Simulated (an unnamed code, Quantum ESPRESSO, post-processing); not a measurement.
# Charging Al(111), 5 layers, part 4 of 6

Wanted: the capacitance of Al(111), 5 layers by the effective screening medium.

Quantum ESPRESSO 7.5; plane-wave DFT, PBE, GBRV ultrasoft pseudopotentials; geometry by the unnamed code with PAW datasets.

So far. Step 7 (SCF with pw.x: charge 0.0213 e): The electrode's potential over the Fermi level goes from 5.270 to 6.443 eV, the far face's from 4.108 to 4.104 eV.

**8. Ground state: charge 0.0426 e**

Input file q5.in:

```
&control
  prefix = 'q5'
  outdir = './out'
  pseudo_dir = './pseudo'
  calculation = 'scf'
  tprnfor = .true.
/
&system
  ibrav = 0
  nat = 5
  ntyp = 1
  ecutwfc = 40
  ecutrho = 200
  occupations = 'smearing'
  smearing = 'mv'
  degauss = 0.02
  assume_isolated = 'esm'
  esm_bc = 'bc3'
  tot_charge = 0.0426
/
&electrons
  conv_thr = 1e-08
  mixing_beta = 0.4
  electron_maxstep = 120
  mixing_mode = 'local-TF'
  startingpot = 'file'
/
ATOMIC_SPECIES
  Al  26.9815  al_pbe_v1.uspp.F.UPF
CELL_PARAMETERS angstrom
  2.86378246382125 0.00000000000000 0.00000000000000
  1.43189123191063 2.48010836458159 0.00000000000000
  0.00000000000000 0.00000000000000 24.35307436090000
ATOMIC_POSITIONS crystal
  Al  0.666666666667 0.666666666667 -0.130734373337
  Al  0.000000000000 0.000000000000 -0.034719038437
  Al  0.333333333333 0.333333333333 0.061296296463
  Al  0.666666666667 0.666666666667 0.156969526821
  Al  0.000000000000 -0.000000000000 0.253922105430
K_POINTS automatic
  12 12 1 0 0 0
```

Command:

```
$ cp -r out/q4.save out/q5.save
$ OMP_NUM_THREADS=1 mpirun -n 2 pw.x -nk 2 -in q5.in > q5.out
```

Output:

```text
[banner, memory and clock lines left out]
Program PWSCF v.7.5 starts
[...]
Message from routine setup:
[...]
number of electrons       =        14.96
     number of Kohn-Sham states=           11
     kinetic-energy cutoff     =      40.0000  Ry
     charge density cutoff     =     200.0000  Ry
[...]
number of k points=    19  Marzari-Vanderbilt smearing, width (Ry)=  0.0200
[...]
Dense  grid:    55683 G-vectors     FFT dimensions: (  25,  25, 216)
[...]
The initial density is read from file :
[...]
negative rho (up, down):  1.787E-04 0.000E+00
     Starting wfcs are   20 randomized atomic wfcs
[...]
negative rho (up, down):  6.389E-04 0.000E+00
[...]
estimated scf accuracy    <       2.88852082 Ry
[...]
negative rho (up, down):  1.472E-03 0.000E+00
[...]
estimated scf accuracy    <       0.90636569 Ry
[...]
negative rho (up, down):  1.623E-03 0.000E+00
[...]
estimated scf accuracy    <       0.05516876 Ry
[...]
negative rho (up, down):  1.282E-05 0.000E+00
[...]
estimated scf accuracy    <       0.05851278 Ry
[...]
negative rho (up, down):  3.142E-05 0.000E+00
[...]
estimated scf accuracy    <       0.42103962 Ry
[...]
negative rho (up, down):  1.684E-05 0.000E+00
[...]
estimated scf accuracy    <       0.05265002 Ry
[...]
negative rho (up, down):  4.353E-05 0.000E+00
[...]
estimated scf accuracy    <       0.04905238 Ry
[...]
negative rho (up, down):  1.765E-06 0.000E+00
[...]
estimated scf accuracy    <       0.07343478 Ry
[...]
estimated scf accuracy    <       0.04736553 Ry
[...]
negative rho (up, down):  1.805E-07 0.000E+00
[...]
estimated scf accuracy    <       0.01039237 Ry
[...]
negative rho (up, down):  3.149E-05 0.000E+00
[...]
estimated scf accuracy    <       0.02239606 Ry
[...]
negative rho (up, down):  5.227E-05 0.000E+00
[...]
estimated scf accuracy    <       0.04110816 Ry
[...]
negative rho (up, down):  8.897E-06 0.000E+00
[...]
estimated scf accuracy    <       0.00127647 Ry
[...]
negative rho (up, down):  9.820E-05 0.000E+00
[...]
estimated scf accuracy    <       0.00066075 Ry
[...]
negative rho (up, down):  8.848E-05 0.000E+00
[...]
estimated scf accuracy    <       0.00047135 Ry
[...]
negative rho (up, down):  6.513E-05 0.000E+00
[...]
estimated scf accuracy    <       0.00034165 Ry
[...]
negative rho (up, down):  1.336E-04 0.000E+00
[...]
estimated scf accuracy    <       0.00004797 Ry
[...]
negative rho (up, down):  1.117E-04 0.000E+00
[...]
estimated scf accuracy    <       0.00006510 Ry
[...]
negative rho (up, down):  9.624E-05 0.000E+00
[...]
estimated scf accuracy    <       0.00010235 Ry
[...]
negative rho (up, down):  9.134E-05 0.000E+00
[...]
estimated scf accuracy    <       0.00005003 Ry
[...]
negative rho (up, down):  1.025E-04 0.000E+00
[...]
estimated scf accuracy    <       0.00000869 Ry
[...]
negative rho (up, down):  8.919E-05 0.000E+00
[...]
estimated scf accuracy    <       0.00000613 Ry
[...]
negative rho (up, down):  1.452E-04 0.000E+00
[...]
estimated scf accuracy    <       0.00000486 Ry
[...]
negative rho (up, down):  1.755E-04 0.000E+00
[...]
estimated scf accuracy    <       0.00000312 Ry
[...]
negative rho (up, down):  1.673E-04 0.000E+00
[...]
estimated scf accuracy    <       0.00000394 Ry
[...]
negative rho (up, down):  1.643E-04 0.000E+00
[...]
estimated scf accuracy    <       0.00000063 Ry
[...]
negative rho (up, down):  1.669E-04 0.000E+00
[...]
estimated scf accuracy    <       0.00000045 Ry
[...]
negative rho (up, down):  1.642E-04 0.000E+00
[...]
estimated scf accuracy    <       0.00000021 Ry
[...]
negative rho (up, down):  1.684E-04 0.000E+00
[...]
estimated scf accuracy    <       0.00000045 Ry
[...]
negative rho (up, down):  1.716E-04 0.000E+00
[...]
estimated scf accuracy    <       0.00000016 Ry
[...]
negative rho (up, down):  1.891E-04 0.000E+00
[...]
estimated scf accuracy    <       0.00000008 Ry
[...]
negative rho (up, down):  1.913E-04 0.000E+00
[...]
estimated scf accuracy    <       0.00000003 Ry
[...]
negative rho (up, down):  1.924E-04 0.000E+00
[...]
estimated scf accuracy    <       0.00000017 Ry
[...]
negative rho (up, down):  1.956E-04 0.000E+00
[...]
estimated scf accuracy    <       0.00000011 Ry
[...]
negative rho (up, down):  1.884E-04 0.000E+00
[...]
estimated scf accuracy    <       0.00000099 Ry
[...]
negative rho (up, down):  1.834E-04 0.000E+00
[...]
estimated scf accuracy    <       0.00000019 Ry
[...]
negative rho (up, down):  1.911E-04 0.000E+00
[...]
estimated scf accuracy    <       0.00000005 Ry
[...]
negative rho (up, down):  1.910E-04 0.000E+00
[...]
estimated scf accuracy    <       0.00000006 Ry
[...]
negative rho (up, down):  1.881E-04 0.000E+00
[...]
the Fermi energy is    -8.8381 ev
!    total energy              =     -33.46600307 Ry
     estimated scf accuracy    <          1.2E-09 Ry
     smearing contrib. (-TS)   =      -0.00036956 Ry
     internal energy E=F+TS    =     -33.46563351 Ry
[...]
one-electron contribution =   -3662.59700440 Ry
     hartree contribution      =    1829.55904895 Ry
     xc contribution           =     -21.26522864 Ry
     ewald contribution        =    1820.83755058 Ry
     convergence has been achieved in  39 iterations
     negative rho (up, down):  1.881E-04 0.000E+00
[...]
Total force =     0.003994     Total SCF correction =     0.000047
[...]
```

Read from the output:

- Fermi energy: -8.838 eV
- vacuum line at the lower end of the cell, over the Fermi level: 4.100 eV
- slope of the potential above: 1.085 eV/Å
- vacuum line at the upper end of the cell, over the Fermi level: 8.839 eV

The electrode's potential over the Fermi level goes from 6.443 to 8.839 eV, the far face's from 4.104 to 4.100 eV.

Gauss's law asks for a slope of 180.95 q/A = 1.085 eV/Å in the gap; the run gives 1.085.

Each curve counts from the Fermi level of its own run.

The potential energy (potential at -0.0213 e) oscillates, so the rows of the table below give means over windows of 2.37 Å about each position, cut where the curve ends. Its maxima inside the range that stand out by 2 % of the span (Å: eV): -2.0: -0.486, 0.3: -0.462, 2.7: -0.543, 5.0: -0.376, 8.5: 3.60. Its minima: -3.2: -14.2, -0.8: -14.1, 1.5: -14.2, 3.8: -14.2, 6.2: -14.2.

The runs together. Table of potential energy by z; means over each step:

```tsv
z (Å)	potential at -0.0213 e (eV)	potential at -0.0107 e (eV)	potential at 0 e (eV)	potential at 0.0107 e (eV)	potential at 0.0213 e (eV)	potential at 0.0426 e (eV)
-10.99	4.11	4.11	4.11	4.11	4.10	4.10
-8.62	4.10	4.11	4.11	4.11	4.10	4.10
-6.26	4.02	4.02	4.03	4.03	4.02	4.02
-3.89	-4.75	-4.75	-4.74	-4.75	-4.75	-4.75
-1.52	-6.78	-6.78	-6.77	-6.78	-6.78	-6.78
0.85	-6.77	-6.77	-6.76	-6.77	-6.77	-6.77
3.22	-6.77	-6.77	-6.77	-6.77	-6.77	-6.77
5.59	-6.64	-6.64	-6.64	-6.65	-6.65	-6.65
7.96	2.02	2.12	2.22	2.33	2.45	2.71
10.33	2.83	3.45	4.10	4.76	5.44	6.84
```

**9. Potential against charge, and the capacitance**

Read from the output:

| Property | Result |
| --- | --- |
| mean capacitance (straight-line fit) | 2.058 μF/cm² |
| effective gap ε₀/C | 4.302 Å |

Electrode's potential less the Fermi level against charge of the slab:

```tsv
charge of the slab (1e13 e/cm²)	electrode's potential less the Fermi level (eV)
-3.00	1.84
-1.51	2.95
0.00	4.10
1.51	5.27
3.00	6.44
6.00	8.84
```

Table of differential capacitance by charge of the slab:

```tsv
charge of the slab (1e13 e/cm²)	differential capacitance (μF/cm²)
-2.25	2.15
-0.75	2.10
0.75	2.07
2.25	2.04
4.50	2.01
```

**10. SCF with pw.x: constant Fermi level -5.5 eV**

GC-SCF turns the question round: the Fermi level is set (gcscf_mu, against the electrode) and the charge is found.

mu0.in, as its differences from the input of step 8:

```diff
@@ -1,3 +1,3 @@
 &control
-  prefix = 'q5'
+  prefix = 'mu0'
   outdir = './out'
@@ -18,10 +18,14 @@
   esm_bc = 'bc3'
-  tot_charge = 0.0426
+  lgcscf = .true.
+  gcscf_mu = -5.5
+  gcscf_conv_thr = 0.001
 /
 &electrons
-  conv_thr = 1e-08
-  mixing_beta = 0.4
-  electron_maxstep = 120
-  mixing_mode = 'local-TF'
-  startingpot = 'file'
+  conv_thr = 1e-09
+  mixing_beta = 0.2
+  electron_maxstep = 160
+  mixing_mode = 'TF'
+  diagonalization = 'rmm-davidson'
+  diago_rmm_conv = .false.
+  diago_full_acc = .true.
 /
```

Command:

```
$ OMP_NUM_THREADS=1 mpirun -n 2 pw.x -nk 2 -in mu0.in > mu0.out
```

Output:

```text
[banner, memory and clock lines left out]
Program PWSCF v.7.5 starts
[citation notice left out]

[...]
Message from routine iosys:
[...]
Message from routine setup:
[...]
bravais-lattice index     =            0
     lattice parameter (alat)  =       5.4118  a.u.
     unit-cell volume          =    1167.2425 (a.u.)^3
     number of atoms/cell      =            5
     number of atomic types    =            1
     number of electrons       =        15.00
     number of Kohn-Sham states=           12
     kinetic-energy cutoff     =      40.0000  Ry
     charge density cutoff     =     200.0000  Ry
     scf convergence threshold =      1.0E-09
     mixing beta               =       0.2000
     number of iterations used =            8  TF        mixing
     Exchange-correlation= SLA  PW   PBE  PBE
                           (   1   4   3   4   0   0   0)

     Effective Screening Medium Method
     Boundary Conditions: Vacuum-Slab-Metal
     total charge in unit cell        =   0.0000
     grid points for fit at edges     =        4

     >>>>> Grand-Canonical SCF is activated <<<<<
     Initial Total Charge  =     0.000000 e
     Target Fermi Energy   =    -5.500000 eV
     Thr. of Fermi Energy  =     0.001000 eV
     Wave-shift of Kerker  =     0.400000 bohr^-1
     Wave-shift of Hartree =     1.500000 bohr^-1
     Mixing Rate of Fermi  =     0.050000

[...]
PseudoPot. # 1 for Al read from file:
     ./pseudo/al_pbe_v1.uspp.F.UPF
     Pseudo is Ultrasoft + core correction, Zval =  3.0
     Generated by new atomic code, or converted to UPF format
     Using radial grid of  893 points,  3 beta functions with:
                l(1) =   0
                l(2) =   1
                l(3) =   2
     Q(r) pseudized with  8 coefficients,  rinner =    0.900   0.900   0.900
                                                       0.900   0.900

     atomic species   valence    mass     pseudopotential
     Al                3.00    26.98150     Al( 1.00)

      6 Sym. Ops. (no inversion) found

[...]
number of k points=    19  Marzari-Vanderbilt smearing, width (Ry)=  0.0200
[...]
Dense  grid:    55683 G-vectors     FFT dimensions: (  25,  25, 216)

     Smooth grid:    39749 G-vectors     FFT dimensions: (  24,  24, 192)

     Initial potential from superposition of free atoms

     starting charge      14.9877, renormalised to      15.0000

     negative rho (up, down):  1.405E-04 0.000E+00
     Starting wfcs are   20 randomized atomic wfcs

     Self-consistent Calculation

     iteration #  1     ecut=    40.00 Ry     beta= 0.20
     Davidson diagonalization with overlap
     c_bands:  1 eigenvalues not converged
     c_bands:  1 eigenvalues not converged
     c_bands:  1 eigenvalues not converged
     ethr =  1.00E-05,  avg # of iterations =109.5

     negative rho (up, down):  1.037E-04 0.000E+00

     total energy              =     -33.49542803 Ry
     estimated scf accuracy    <       0.02860167 Ry

     total charge of GC-SCF    =      -0.00323716 e
     the Fermi energy          =      -6.50388714 eV
                        (error :       1.00388714 eV)

     iteration #  2     ecut=    40.00 Ry     beta= 0.20
[...]
negative rho (up, down):  7.574E-05 0.000E+00

[...]
total energy              =     -33.48025332 Ry
     estimated scf accuracy    <       0.01686219 Ry

     total charge of GC-SCF    =      -0.00237138 e
     the Fermi energy          =      -5.33253199 eV
                        (error :       0.16746801 eV)

     iteration #  3     ecut=    40.00 Ry     beta= 0.20
     RMM-DIIS diagonalization
[...]
negative rho (up, down):  6.555E-05 0.000E+00

[...]
total energy              =     -33.47746934 Ry
     estimated scf accuracy    <       0.01703267 Ry

     total charge of GC-SCF    =      -0.00266686 e
     the Fermi energy          =      -5.83860574 eV
                        (error :       0.33860574 eV)

     iteration #  4     ecut=    40.00 Ry     beta= 0.20
     RMM-DIIS diagonalization
[...]
negative rho (up, down):  3.526E-05 0.000E+00

[...]
total energy              =     -33.48653482 Ry
     estimated scf accuracy    <       0.00571636 Ry

     total charge of GC-SCF    =       0.00150878 e
     the Fermi energy          =      -5.12094156 eV
                        (error :       0.37905844 eV)

     iteration #  5     ecut=    40.00 Ry     beta= 0.20
[...]
negative rho (up, down):  2.070E-05 0.000E+00

[...]
total energy              =     -33.48761527 Ry
     estimated scf accuracy    <       0.00059683 Ry

     total charge of GC-SCF    =       0.00304845 e
     the Fermi energy          =      -5.39833611 eV
                        (error :       0.10166389 eV)

     iteration #  6     ecut=    40.00 Ry     beta= 0.20
     RMM-DIIS diagonalization
[...]
negative rho (up, down):  1.418E-05 0.000E+00

[...]
total energy              =     -33.48847852 Ry
     estimated scf accuracy    <       0.00052912 Ry

     total charge of GC-SCF    =       0.00371932 e
     the Fermi energy          =      -5.32675196 eV
                        (error :       0.17324804 eV)

[...]
iteration # 24     ecut=    40.00 Ry     beta= 0.20
     RMM-DIIS diagonalization
     c_bands:  1 eigenvalues not converged
     c_bands:  1 eigenvalues not converged
     c_bands:  3 eigenvalues not converged
     c_bands:  1 eigenvalues not converged
     c_bands:  1 eigenvalues not converged
[...]
negative rho (up, down):  1.894E-04 0.000E+00

[...]
total energy              =     -33.48683342 Ry
     estimated scf accuracy    <          2.0E-09 Ry

     total charge of GC-SCF    =       0.01278674 e
     the Fermi energy          =      -5.50024957 eV
                        (error :       0.00024957 eV)

     iteration # 25     ecut=    40.00 Ry     beta= 0.20
[...]
c_bands:  1 eigenvalues not converged
     c_bands:  1 eigenvalues not converged
     c_bands:  2 eigenvalues not converged
     c_bands:  1 eigenvalues not converged
     c_bands:  1 eigenvalues not converged
[...]
negative rho (up, down):  1.872E-04 0.000E+00

[...]
total energy              =     -33.48684499 Ry
     estimated scf accuracy    <          3.1E-09 Ry

     total charge of GC-SCF    =       0.01278604 e
     the Fermi energy          =      -5.50016047 eV
                        (error :       0.00016047 eV)

     iteration # 26     ecut=    40.00 Ry     beta= 0.20
     RMM-DIIS diagonalization
[...]
negative rho (up, down):  1.849E-04 0.000E+00

[...]
total energy              =     -33.48685935 Ry
     estimated scf accuracy    <          1.3E-09 Ry

     total charge of GC-SCF    =       0.01278654 e
     the Fermi energy          =      -5.50000836 eV
                        (error :       0.00000836 eV)

     iteration # 27     ecut=    40.00 Ry     beta= 0.20
     RMM-DIIS diagonalization
     c_bands:  1 eigenvalues not converged
     c_bands:  1 eigenvalues not converged
[...]
negative rho (up, down):  1.743E-04 0.000E+00

[...]
End of self-consistent calculation

          k = 0.0000 0.0000 0.0000 (  5085 PWs)   bands (ev):

   -16.3897 -15.6880 -14.5771 -13.0626 -11.1357  -9.0941  -6.6524  -4.2620
    -2.3526  -1.2884  -0.9695   0.6026

          k = 0.0000 0.0962 0.0000 (  5073 PWs)   bands (ev):

   -16.2227 -15.5216 -14.4116 -12.8983 -10.9721  -8.9363  -6.4962  -4.1088
    -2.1961  -1.1284  -0.8063   0.7500

[...]
the Fermi energy is    -5.4999 ev

!    total energy              =     -33.48687679 Ry
     estimated scf accuracy    <          5.6E-10 Ry

!    total charge of GC-SCF    =       0.01279480 e
     smearing contrib. (-TS)   =      -0.00037757 Ry
     internal energy E=F+TS    =     -33.48649922 Ry

     The total energy is F=E-TS. E is the sum of the following terms:
     one-electron contribution =   -3666.26678709 Ry
     hartree contribution      =    1833.22561299 Ry
     xc contribution           =     -21.27770350 Ry
     ewald contribution        =    1820.83755058 Ry
     pot.stat. contrib. (-muN) =      -0.00517220 Ry

     convergence has been achieved in  27 iterations

     negative rho (up, down):  1.743E-04 0.000E+00

     Forces acting on atoms (cartesian axes, Ry/au):

     atom    1 type  1   force =     0.00000000    0.00000000   -0.00212582
     atom    2 type  1   force =     0.00000000    0.00000000    0.00292546
     atom    3 type  1   force =     0.00000000    0.00000000   -0.00076794
     atom    4 type  1   force =     0.00000000    0.00000000   -0.00016714
     atom    5 type  1   force =     0.00000000    0.00000000    0.00021191

     Total force =     0.003707     Total SCF correction =     0.000248

[...]
```

Read from the output:

```
Fermi energy                                                   : -5.500 eV
charge found by GC-SCF                                         : 0.01279 e
vacuum line at the lower end of the cell, over the Fermi level : 4.097 eV
slope of the potential above                                   : 0.3261 eV/Å
vacuum line at the upper end of the cell, over the Fermi level : 5.500 eV
```

Electrostatic potential energy of an electron; zero at the Fermi level. Potential energy, planar mean against z:

```tsv
z (Å)	potential energy, planar mean (eV)
-12.0	4.10
-11.5	4.10
-11.0	4.10
-10.5	4.10
-10.0	4.10
-9.5	4.10
-9.0	4.10
-8.5	4.10
-8.0	4.10
-7.5	4.10
-7.0	4.09
-6.5	4.08
-6.0	4.05
-5.5	3.93
-5.0	3.51
-4.5	2.11
-4.0	-2.23
-3.5	-11.3
-3.0	-13.1
-2.5	-4.50
-2.0	-0.532
-1.5	-5.00
-1.0	-13.4
-0.5	-10.7
0.0	-2.17
0.5	-1.03
1.0	-8.04
1.5	-14.2
2.0	-7.69
2.5	-0.940
3.0	-2.53
3.5	-11.1
4.0	-13.2
4.5	-4.51
5.0	-0.406
5.5	-4.54
6.0	-13.0
6.5	-11.2
7.0	-2.16
7.5	2.14
8.0	3.64
8.5	4.16
9.0	4.43
9.5	4.62
10.0	4.79
10.5	4.95
11.0	5.12
11.5	5.28
12.0	5.44
```

Gauss's law asks for a slope of 180.95 q/A = 0.326 eV/Å in the gap; the run gives 0.326.

(Continued in part 5 of 6.)

[Logs are printed without paths, hosts, clocks, repeated set-up lines and the standing remarks that a program may print on its own settings, such as how far it seeks lower states.]

[Hosts, paths, dates, database ids (printed as entryN), source tags and the programs' standing remarks are cut or masked in the printed files.]

[Maps of the electrostatic potential energy from the unnamed code leave out the sawtooth potential of an applied field or a dipole correction, so their vacuum need not be flat; planar profiles and work functions include it.]
